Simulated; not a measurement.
```
! title: Work function of Au(110): what the settings cost and change
! method: plane-wave DFT, PBE, built-in PAW
! program: unnamed code
! settings of one run: metal Au, face 110, setting cutoff 200 eV
! cost: 13 runs, 38 min in all on 2 threads of Arm Neoverse N1, shared host (the runs of this entry)
! notes: The program’s warnings: cutoff below recommended, vacuum density over bound and xc potential rough in thin density. Against the finest mesh, 15 points along a, the coarser ones are off by -0.33 (2), -0.01 (3) and +0.01 (7) eV. The program marks the value as in doubt in “cutoff 200 eV”. The ladder’s slabs use the tabulated experimental lattice constant (two decimals; a low-temperature value for the alkali metals).
! work function, cutoff 200 eV: 5.351 eV
! work function, cutoff 420 eV: 4.944 eV
! work function, cutoff 600 eV: 4.944 eV
! work function, mesh 2x2: 4.632 eV
CELL_PARAMETERS angstrom
4.08000 0.00000 0.00000
0.00000 2.88500 0.00000
0.00000 0.00000 26.65499
ATOMIC_POSITIONS crystal
Au 0.00000 0.00000 0.33765
Au 0.50000 0.50000 0.39177
Au 0.00000 0.00000 0.44588
Au 0.50000 0.50000 0.50000
Au 0.00000 0.00000 0.55412
Au 0.50000 0.50000 0.60823
Au 0.00000 0.00000 0.66235
```

[Logs are printed without paths, hosts, clocks, repeated set-up lines and the standing remarks that a program may print on its own settings, such as how far it seeks lower states.]

[Hosts, paths, dates, database ids (printed as entryN), source tags and the programs' standing remarks are cut or masked in the printed files.]

[Maps of the electrostatic potential energy from the program leave out the sawtooth potential of an applied field or a dipole correction, so their vacuum need not be flat; planar profiles and work functions include it.]
